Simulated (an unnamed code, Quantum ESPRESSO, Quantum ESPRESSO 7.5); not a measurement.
# Thickness dependence of 2H-MoSe2

Wanted: polarisability and band edges of 2H-MoSe2, layer by layer.

Program: Quantum ESPRESSO 7.5. Level of theory: plane-wave DFT, PBEsol, GBRV ultrasoft pseudopotentials (geometry by the unnamed code with PAW datasets; geometry under PBE and PBE-D3(BJ)). Results are calculated unless marked as measured.

## 1. Starting point

The cell holds 3 atoms: 2 Se and 1 Mo. Cell: a = 3.320 Å, b = 3.320 Å, c = 20.531 Å, α = 90.0°, β = 90.0°, γ = 120.0°. It derives from MoSe2. Vacuum lies along c.

## 2. Geometry from the unnamed code, 1 layer

The geometry comes first, from a plane-wave PAW code, so that the later runs on this slab share one structure.

File input.yaml:

```yaml
crystal:
  lattice:
    - [3.32, 0.0, 0.0]
    - [-1.66, 2.8752043406, 0.0]
    - [0.0, 0.0, 20.5310636736]
  atoms:
    - { symbol: Se, position: [0.3333333333, 0.6666666667, 0.4140068014] }
    - { symbol: Mo, position: [0.0, 0.0, 0.5] }
    - { symbol: Se, position: [0.3333333333, 0.6666666667, 0.5859931986] }
kpoints:
  mp_grid: { grid: [12, 12, 1] }
hamiltonian:
  xc: pbe
scf:
  occupations: { method: fermi_dirac, width: 0.05 }
  convergence: { dr2_threshold: 1.0e-08 }
efield:
  axis: 3
  dipole_correction: true
  ramp_position: 0.97
  ramp_width: 0.04
relax:
  f_tol: 0.01
  cell: { fix: [c, alpha, beta] }
output:
  write_potential: true
  write_density: true
  volumetric_format: npy
```

On the command line:

```sh
> dft run input.yaml --threads 4 --pin off --max-ram 16384MiB --backend cpu --events-out ev --progress --plain --runs-dir out
```

Numbers of over 12 decimals in the logs are rounded to 6 here.

The program printed:

```text
Warning: relax.cell: scf.convergence.dr2_threshold = 1e-8 eV is looser than the 3e-10 eV advised for a relaxation that steers and ends on the stress (1e-10 eV for each atom of the cell: 3). What an SCF threshold leaves in a stress goes as its square root, and in the free energy as the threshold itself, and one threshold admits the most on a small cell: [figures from the program's tests cut] Set scf.convergence.dr2_threshold to 3e-10 eV or tighter. The threshold is an SCF's pass mark: one that does not reach it within its budget of iterations ends unconverged, or closes short of it on a stop that the run arms, and scf.convergence.dr2_threshold's page says what that costs each kind of run
Engine: dft, aarch64-unknown-linux-gnu
Pseudopotentials: kind: paw
Pseudopotential: Se, paw, valence charge 16, recommended cutoff 420 eV (normal), Se.paw
Pseudopotential: Mo, paw, valence charge 14, recommended cutoff 420 eV (normal), Mo.paw
Functional definition: PBE
  parameter kappa = 0.804
  parameter beta = 0.066725
  exchange = pbe_x(kappa = kappa, mu = beta*pi^2/3)
  correlation = pbe_c(beta = beta)
Crystal: 3 atoms, lattice volume = 195.983 Å³
Basis set: ecut = 420 eV, 3897 PW (Γ), exchange–correlation on 48×48×288 points (8 copies of the dense FFT grid, shifted against one another)
Bands: 28, of which v1, the nominal top of the filled ones, is band 23 counted from 1 (22 counted from 0)
Symmetry: 6 space group operations
k-points: 19 of 144 (time reversal used)
Non-local potential: Se, projectors of the file, l = 0: 2, l = 1: 2, l = 2: 3, l = 3: 1
Non-local potential: Mo, projectors of the file, l = 0: 3, l = 1: 2, l = 2: 2, l = 3: 1
PAW form: soft (Blöchl's): semilocal exchange-correlation on the pseudo side does not see the compensation charge
PAW one-centre angular grid: Se, 590 points (default); XC on 64 Gauss nodes
PAW one-centre angular grid: Mo, 590 points (default); XC on 64 Gauss nodes
Initial density: superposition of atomic densities (neutral atoms: chi_scale 0, normalization atom), corrected by the library's trained network
Initial wavefunctions: pseudopotential atomic-orbital guess
Functional: x = pbe(κ = 0.804, μ = 0.219515), c = pbe(β = 0.066725)
SCF iter   1: F=—  HF=-15896.085316 eV  |F-HF|=—  |Δ(HF+E_count)|=         —  Δρ=3.28e-3  dr2=2.99e-2  ethr=1.77e-3  p=-0.000 e·Å  D=-2.88e-5 V/Å  ΔV_dip=0.00 eV  dr2_dipole=8.84e-8  V_vac-E_F(+/−)=4.43/4.43 eV  ⟨swp⟩=8.6  Hψ=2512  notcnv=0
efield: sawtooth ramp at fractional position 0.9700 (set: `efield.ramp_position`, or a place that a band, a saddle search or an elastic batch's reference lends), width 0.0400; the density the first Hamiltonian is built on has a dipole p = -0.000 e·Å; the dipole correction subtracts the counter field D = -2.88e-5 V/Å, which shifts the + side's vacuum level by +0.00 eV against the − side's; the planar-averaged density in the ramp window peaks in size at 2.1e-5 e/Å³
preconditioner: auto → none  [insulator: Δε(μ)=1.272 eV  Ē_g=7.961 eV  σ=0.050 eV  W_gap=1.00  n_scr=14 (ndim 8)  ℏωp=11.3 eV  f_vac=0.661  D(μ)=0.00/eV (n_scr^D=0)  ε∞_Penn≈3.0]
SCF iter   2: F=—  HF=-15896.119000 eV  |F-HF|=—  |Δ(HF+E_count)|=   3.37e-2  Δρ=6.46e-3  dr2=2.97e-1  ethr=6.51e-5  p=-0.000 e·Å  D=-2.31e-4 V/Å  ΔV_dip=0.00 eV  dr2_dipole=4.07e-6  V_vac-E_F(+/−)=4.84/4.83 eV  ⟨swp⟩=3.2  Hψ=1079  notcnv=0  defer=2
SCF iter   3: F=—  HF=-15896.088030 eV  |F-HF|=—  |Δ(HF+E_count)|=   3.10e-2  Δρ=1.36e-3  dr2=2.73e-3  ethr=6.51e-5  p=0.000 e·Å  D=1.06e-4 V/Å  ΔV_dip=-0.00 eV  dr2_dipole=1.60e-6  V_vac-E_F(+/−)=4.53/4.53 eV  ⟨swp⟩=2.6  Hψ=768  notcnv=0  defer=2
SCF iter   4: F=—  HF=-15896.089573 eV  |F-HF|=—  |Δ(HF+E_count)|=   1.54e-3  Δρ=2.77e-4  dr2=8.38e-4  ethr=5.94e-6  p=-0.002 e·Å  D=-1.48e-3 V/Å  ΔV_dip=0.03 eV  dr2_dipole=2.20e-4  V_vac-E_F(+/−)=4.56/4.53 eV  ⟨swp⟩=2.4  Hψ=775  notcnv=0  defer=2
SCF iter   5: F=—  HF=-15896.089845 eV  |F-HF|=—  |Δ(HF+E_count)|=   2.72e-4  Δρ=3.97e-4  dr2=3.54e-3  ethr=1.82e-6  p=0.004 e·Å  D=3.33e-3 V/Å  ΔV_dip=-0.07 eV  dr2_dipole=1.07e-3  V_vac-E_F(+/−)=4.52/4.59 eV  ⟨swp⟩=2.4  Hψ=710  notcnv=0  defer=2  recentre
SCF iter   6: F=—  HF=-15896.089517 eV  |F-HF|=—  |Δ(HF+E_count)|=   3.27e-4  Δρ=8.32e-5  dr2=1.08e-5  ethr=1.82e-6  p=-0.000 e·Å  D=-7.01e-5 V/Å  ΔV_dip=0.00 eV  dr2_dipole=6.88e-7  V_vac-E_F(+/−)=4.55/4.55 eV  ⟨swp⟩=2.0  Hψ=614  notcnv=0  defer=2
SCF iter   7: F=—  HF=-15896.089526 eV  |F-HF|=—  |Δ(HF+E_count)|=   8.56e-6  Δρ=2.08e-5  dr2=1.07e-6  ethr=2.35e-8  p=-0.000 e·Å  D=-9.31e-6 V/Å  ΔV_dip=0.00 eV  dr2_dipole=2.29e-8  V_vac-E_F(+/−)=4.56/4.56 eV  ⟨swp⟩=2.6  Hψ=791  notcnv=0  defer=2
SCF iter   8: F=—  HF=-15896.089509 eV  |F-HF|=—  |Δ(HF+E_count)|=   1.72e-5  Δρ=5.15e-6  dr2=4.22e-8  ethr=2.33e-9  p=-0.000 e·Å  D=-1.87e-5 V/Å  ΔV_dip=0.00 eV  dr2_dipole=1.25e-10  V_vac-E_F(+/−)=4.56/4.56 eV  ⟨swp⟩=2.0  Hψ=682  notcnv=0  defer=2
SCF iter   9: F=-15896.089509 eV  HF=-15896.089509 eV  |F-HF|=3.27e-8  |Δ(HF+E_count)|=   1.02e-7  Δρ=1.65e-6  dr2=4.73e-9  ethr=2.17e-11  p=-0.000 e·Å  D=-3.58e-6 V/Å  ΔV_dip=0.00 eV  dr2_dipole=8.71e-11  V_vac-E_F(+/−)=4.56/4.56 eV  ⟨swp⟩=9.8  Hψ=3403  notcnv=0
SCF 1 converged in 9 iterations: F = -15896.089509 eV  dr2 = 4.73e-9
  greatest PAW one-centre occupation: 1.000 electrons in one spin orbital (limit 2), on the Se atom at site 2 (counted from 0), in its partial waves of l = 2
relax step   1: F+E_penalty+E_count = -15896.08950868 eV  Δ(F+E_penalty+E_count) = +0.000e0 eV  max|allowed force component| = 1.357e0 eV/Å  Δτ_max = 0.0000 Å  P = -2.140 GPa  Ω = 195.983 Å³  fix = [c, alpha, beta]  reactions: c -3.918 GPa  (9 SCF iters, accepted)
Crystal: 3 atoms, lattice volume = 196.911 Å³
Initial density: handed on by an earlier stage of this run
Initial wavefunctions: those handed on with the density
iter 1 solved again at ethr=4.32e-4 eV; its pass at ethr=3.10e-3 eV (dr2=1.99e-1 eV) is discarded
SCF iter   1: F=—  HF=-15896.099430 eV  |F-HF|=—  |Δ(HF+E_count)|=         —  Δρ=8.36e-3  dr2=2.00e-1  ethr=4.32e-4  p=0.000 e·Å  D=2.64e-6 V/Å  ΔV_dip=-0.00 eV  dr2_dipole=6.71e-11  V_vac-E_F(+/−)=4.85/4.85 eV  ⟨swp⟩=1.7  Hψ=2815  notcnv=0
[...]
SCF iter   7: F=—  HF=-15896.224273 eV  |F-HF|=—  |Δ(HF+E_count)|=   3.17e-5  Δρ=4.86e-5  dr2=4.26e-5  ethr=5.67e-8  p=0.000 e·Å  D=4.01e-4 V/Å  ΔV_dip=-0.01 eV  dr2_dipole=1.22e-5  V_vac-E_F(+/−)=4.57/4.58 eV  ⟨swp⟩=2.8  Hψ=734  notcnv=0  defer=1
SCF iter   8: F=—  HF=-15896.224268 eV  |F-HF|=—  |Δ(HF+E_count)|=   4.93e-6  Δρ=1.14e-5  dr2=1.41e-6  ethr=5.67e-8  p=0.000 e·Å  D=7.77e-5 V/Å  ΔV_dip=-0.00 eV  dr2_dipole=3.96e-7  V_vac-E_F(+/−)=4.57/4.57 eV  ⟨swp⟩=2.0  Hψ=585  notcnv=0  defer=1
SCF iter   9: F=—  HF=-15896.224252 eV  |F-HF|=—  |Δ(HF+E_count)|=   1.66e-5  Δρ=2.35e-6  dr2=2.15e-8  ethr=3.06e-9  p=0.000 e·Å  D=1.45e-5 V/Å  ΔV_dip=-0.00 eV  dr2_dipole=5.40e-9  V_vac-E_F(+/−)=4.57/4.57 eV  ⟨swp⟩=2.0  Hψ=611  notcnv=0  defer=1
SCF iter  10: F=-15896.224252 eV  HF=-15896.224252 eV  |F-HF|=1.04e-10  |Δ(HF+E_count)|=   3.56e-9  Δρ=4.21e-7  dr2=3.06e-10  ethr=2.17e-11  p=0.000 e·Å  D=5.12e-6 V/Å  ΔV_dip=-0.00 eV  dr2_dipole=6.93e-12  V_vac-E_F(+/−)=4.57/4.57 eV  ⟨swp⟩=9.8  Hψ=3386  notcnv=0
SCF 3 converged in 10 iterations: F = -15896.224252 eV  dr2 = 3.06e-10
relax step   3: F+E_penalty+E_count = -15896.22425162 eV  Δ(F+E_penalty+E_count) = -1.347e-1 eV  max|allowed force component| = 1.963e-1 eV/Å  Δτ_max = 0.0845 Å  P = -0.315 GPa  Ω = 196.081 Å³  energy of the carried Pulay correction = -3.829e-6 eV  fix = [c, alpha, beta]  reactions: c -0.540 GPa  (10 SCF iters, accepted)
[...]
relax step   4: F+E_penalty+E_count = -15896.22667060 eV  Δ(F+E_penalty+E_count) = -2.419e-3 eV  max|allowed force component| = 2.883e-2 eV/Å  Δτ_max = 0.0138 Å  P = +0.049 GPa  Ω = 195.925 Å³  energy of the carried Pulay correction = +2.264e-6 eV  fix = [c, alpha, beta]  reactions: c +0.078 GPa  (8 SCF iters, accepted)
[...]
relax step   5: F+E_penalty+E_count = -15896.22672148 eV  Δ(F+E_penalty+E_count) = -5.087e-5 eV  max|allowed force component| = 5.028e-4 eV/Å  Δτ_max = 0.0017 Å  P = -0.001 GPa  Ω = 195.970 Å³  energy of the carried Pulay correction = +4.879e-7 eV  fix = [c, alpha, beta]  reactions: c -0.002 GPa  (7 SCF iters, accepted)
Initial wavefunctions: pseudopotential atomic-orbital guess (no wavefunctions were taken with the density)
iter 1 solved again at ethr=1.35e-7 eV; its pass at ethr=3.10e-3 eV (dr2=6.20e-5 eV) is discarded
SCF iter   1: F=—  HF=-15896.226732 eV  |F-HF|=—  |Δ(HF+E_count)|=         —  Δρ=1.10e-6  dr2=3.08e-9  ethr=1.35e-7  p=0.000 e·Å  D=4.47e-6 V/Å  ΔV_dip=-0.00 eV  dr2_dipole=2.87e-10  V_vac-E_F(+/−)=4.60/4.60 eV  ⟨swp⟩=4.5  Hψ=4254  notcnv=0
efield: sawtooth ramp at fractional position 0.9700 (set: `efield.ramp_position`, or a place that a band, a saddle search or an elastic batch's reference lends), width 0.0400; the density the first Hamiltonian is built on has a dipole p = 0.000 e·Å; the dipole correction subtracts the counter field D = 4.47e-6 V/Å, which shifts the + side's vacuum level by -0.00 eV against the − side's; the planar-averaged density in the ramp window peaks in size at 1.7e-5 e/Å³
eigensolver tolerance schedule: the retry pair's looser diagonalisation over-reported the residual by 20155.20 of it (diagonalisation noise at 7.11 of the residual, at the tolerance the schedule requests for it); recorded, not acted on — ethr = c·dr2/N_el stays at c = 1.0e-1
preconditioner: auto → none  [insulator: Δε(μ)=1.449 eV  Ē_g=8.280 eV  σ=0.050 eV  W_gap=1.00  n_scr=14 (ndim 8)  ℏωp=11.3 eV  f_vac=0.671  D(μ)=0.00/eV (n_scr^D=0)  ε∞_Penn≈2.8]
SCF iter   2: F=—  HF=-15896.226721 eV  |F-HF|=—  |Δ(HF+E_count)|=   1.14e-5  Δρ=1.22e-6  dr2=2.93e-8  ethr=6.69e-12  p=0.000 e·Å  D=1.60e-5 V/Å  ΔV_dip=-0.00 eV  dr2_dipole=7.09e-9  V_vac-E_F(+/−)=4.60/4.60 eV  ⟨swp⟩=15.3  Hψ=4345  notcnv=0
SCF iter   3: F=-15896.226721 eV  HF=-15896.226721 eV  |F-HF|=7.77e-9  |Δ(HF+E_count)|=   2.71e-9  Δρ=7.23e-7  dr2=6.48e-9  ethr=6.69e-12  p=0.000 e·Å  D=1.70e-6 V/Å  ΔV_dip=-0.00 eV  dr2_dipole=1.62e-9  V_vac-E_F(+/−)=4.60/4.60 eV  ⟨swp⟩=7.0  Hψ=3163  notcnv=0
SCF 6 converged in 3 iterations: F = -15896.226721 eV  dr2 = 6.48e-9
relax step   6: F+E_penalty+E_count = -15896.22672106 eV  Δ(F+E_penalty+E_count) = +4.207e-7 eV  max|allowed force component| = 5.009e-4 eV/Å  Δτ_max = 0.0000 Å  P = -0.001 GPa  Ω = 195.970 Å³  fix = [c, alpha, beta]  reactions: c -0.001 GPa  stress off target by 6.32e-4 GPa on what of the cell is left free  SCF on the basis re-selected at this cell (its energy is not comparable with the rows above)  (3 SCF iters)
basis re-selected at this cell: Δ(F+E_penalty+E_count) = +4.207e-7 eV, ΔP = +0.000 GPa vs the last step (what re-selecting the basis moved, of the pressure what is left beyond the Pulay correction that the steps carried, after the strain that the cell walked since its last selection, with what the two solves' SCF thresholds leave and, on support functions, any second-order correction that the steps lacked; it is no m [...]
SCF converged after 3 iterations
Free energy (F): -15896.226721 eV
Harris-Foulkes:  -15896.226721 eV  (|F-HF|=7.77e-9)
Internal energy: -15896.226721 eV  (E = F + TS)
E sigma→0 (E₀):  -15896.226721 eV
Entropy (-TS):   -0.000000 eV (-0.000 meV/atom)
Fermi energy:    0.772180 eV
Dipole field:    D = 0.000056 V/Å  (p = 0.000061 e·Å, saw-weighted, corrected)
Work function:   Φ+ = 4.5947 eV   Φ− = 4.5958 eV
Levels:          The Fermi level and band energies are counted from a zero that moves with the ramp; work functions are not
--- Per-component energies (eV) ---
  E_band       = -1364.431980
  E_kinetic    = 678.045662
  E_local      = -44188.859756  (includes V_loc(G=0)·N_el)
  E_nonlocal   = -1047.948549
  E_hartree    = 21663.319992
  E_xc         = -392.171432
  E_vxc        = -425.728746  (∫ρ·V_xc dr)
  E_paw        = -7024.175825  (= ΣΔE_a)
  E_vpaw       = 293.424761  (= ΣTr[D̂ρ^β])
  E_aug_tail   = -0.001129  (compensation charges beyond the density's cutoff)
  E_efield     = 0.000000  (sawtooth field / dipole correction)
  E_vefield    = -0.000532  (∫n·V_field dr)
  E_ewald      = 14415.564315
  E_smearing   = -0.000000  (= −TS)
  E_closure    = 0.000000  (closes the sum)
  Σ components = -15896.226721   (vs F -15896.226721, Δ=0.00e0)
--- Forces (eV/Å), atoms counted from 1 ---
  atom   1  Se     0.00000000     0.00000000     0.00049568
  atom   2  Mo    -0.00000000    -0.00000000    -0.00002823
  atom   3  Se     0.00000000     0.00000000    -0.00048321
  max |Σ_I F_I| component: 1.58e-5 eV/Å
--- Stress (GPa, compression-positive) ---
       -0.000632       0.000000       0.000000
        0.000000      -0.000632      -0.000000
        0.000000      -0.000000      -0.001381
  P = ⅓ Tr σ = -0.0009 GPa (-0.009 kbar)
--- Band table (eV; the first three rows and the last of 19) ---
  k-point 0: bands = [... 19 lower, -1.7709, -1.1055, -1.1055, -0.2042, 2.8740, 2.8740, 3.1081, 3.1081, ... 1 higher]
  k-point 1: bands = [... 19 lower, -1.9864, -1.2586, -0.9528, -0.2353, 2.6068, 2.6979, 2.9668, 3.0164, ... 1 higher]
  k-point 2: bands = [... 19 lower, -1.7261, -1.6230, -0.9681, -0.3976, 2.1048, 2.3467, 2.6322, 3.3369, ... 1 higher]
  k-point 18: bands = [... 19 lower, -3.3359, -2.8624, -2.0578, 0.0478, 1.4963, 2.6323, 3.0893, 4.3727, ... 1 higher]
--- Relaxed structure (5 steps of the walk, 4 accepted, 1 SCFs on fresh bases) ---
  F+E_penalty+E_count = -15896.22672106 eV   max|allowed force component| = 5.009e-4 eV/Å   (the final SCF, on the basis selected at the relaxed cell)
  cell:  # Å, volume = 195.9704 Å³
    - [3.319894, 0.0, 0]
    - [-1.659947, 2.875112, 0]
    - [0, 0, 20.5310636736]
  atoms:
    - { symbol: Se, position: [0.333333, 0.666667, 0.418712] }
    - { symbol: Mo, position: [0, -2.8783559898885975e-17, 0.500000] }
    - { symbol: Se, position: [0.333333, 0.666667, 0.581288] }
```

It took 14 s on 4 threads of Arm Neoverse V1, shared host; peak memory 0.52 GiB.

Step by step:

| step | energy less that of the first step (eV) | largest force component (eV/Å) | pressure (GPa) | volume (Å³) |
| --- | --- | --- | --- | --- |
| 1 | 0.0000 | 1.3571 | -2.14 | 195.98 |
| 2 | 0.0225 | 1.7399 | 2.48 | 196.91 |
| 3 | -0.1347 | 0.1963 | -0.32 | 196.08 |
| 4 | -0.1372 | 0.0288 | 0.05 | 195.92 |
| 5 | -0.1372 | 0.0005 | 0.00 | 195.97 |
| 6* | -0.1372 | 0.0005 | 0.00 | 195.97 |

Relaxation steps marked * repeat the geometry before them on a plane-wave basis chosen anew for their cell, so energy and pressure can jump there. Relaxation step 2 was tried and not accepted.

Forces are held to the 6 operations that the run works with; a distortion that breaks them can't arise in this run.

| cell as run | before | after | change |
| --- | --- | --- | --- |
| a (Å) | 3.320 | 3.320 | -0.0 % |
| b (Å) | 3.320 | 3.320 | -0.0 % |

The atoms that moved most (Å, along periodic axes as changes of fractional coordinates times the final cell, across vacuum about the mean position):

| atom | dx | dy | dz | length |
| --- | --- | --- | --- | --- |
| Se3 | 0.000 | 0.000 | -0.097 | 0.097 |
| Se1 | 0.000 | 0.000 | 0.097 | 0.097 |

The relaxed structure:

```xyz
3
Lattice="3.3199 0.0000 0.0000 -1.6599 2.8751 0.0000 0.0000 0.0000 20.5311" Properties=species:S:1:pos:R:3
Se    0.0000    1.9167    8.5966
Mo    0.0000    0.0000   10.2655
Se    0.0000    1.9167   11.9345
```

This step gave:

- free energy: -15896.2267 eV
- Fermi energy: 0.7722 eV
- gap by band count: 1.449 eV
- symmetry operations: 6
- dipole along the normal: 6.10e-5 e·Å
- vacuum level at the upper face over a Fermi level inside the gap: 4.595 eV
- vacuum level at the lower face over a Fermi level inside the gap: 4.596 eV

(Part 1 of 8 ends here.)

[Logs are printed without paths, hosts, clocks, repeated set-up lines and the standing remarks that a program may print on its own settings, such as how far it seeks lower states.]

[Hosts, paths, dates, database ids (printed as entryN), source tags and the programs' standing remarks are cut or masked in the printed files.]

[Maps of the electrostatic potential energy from the unnamed code leave out the sawtooth potential of an applied field or a dipole correction, so their vacuum need not be flat; planar profiles and work functions include it.]
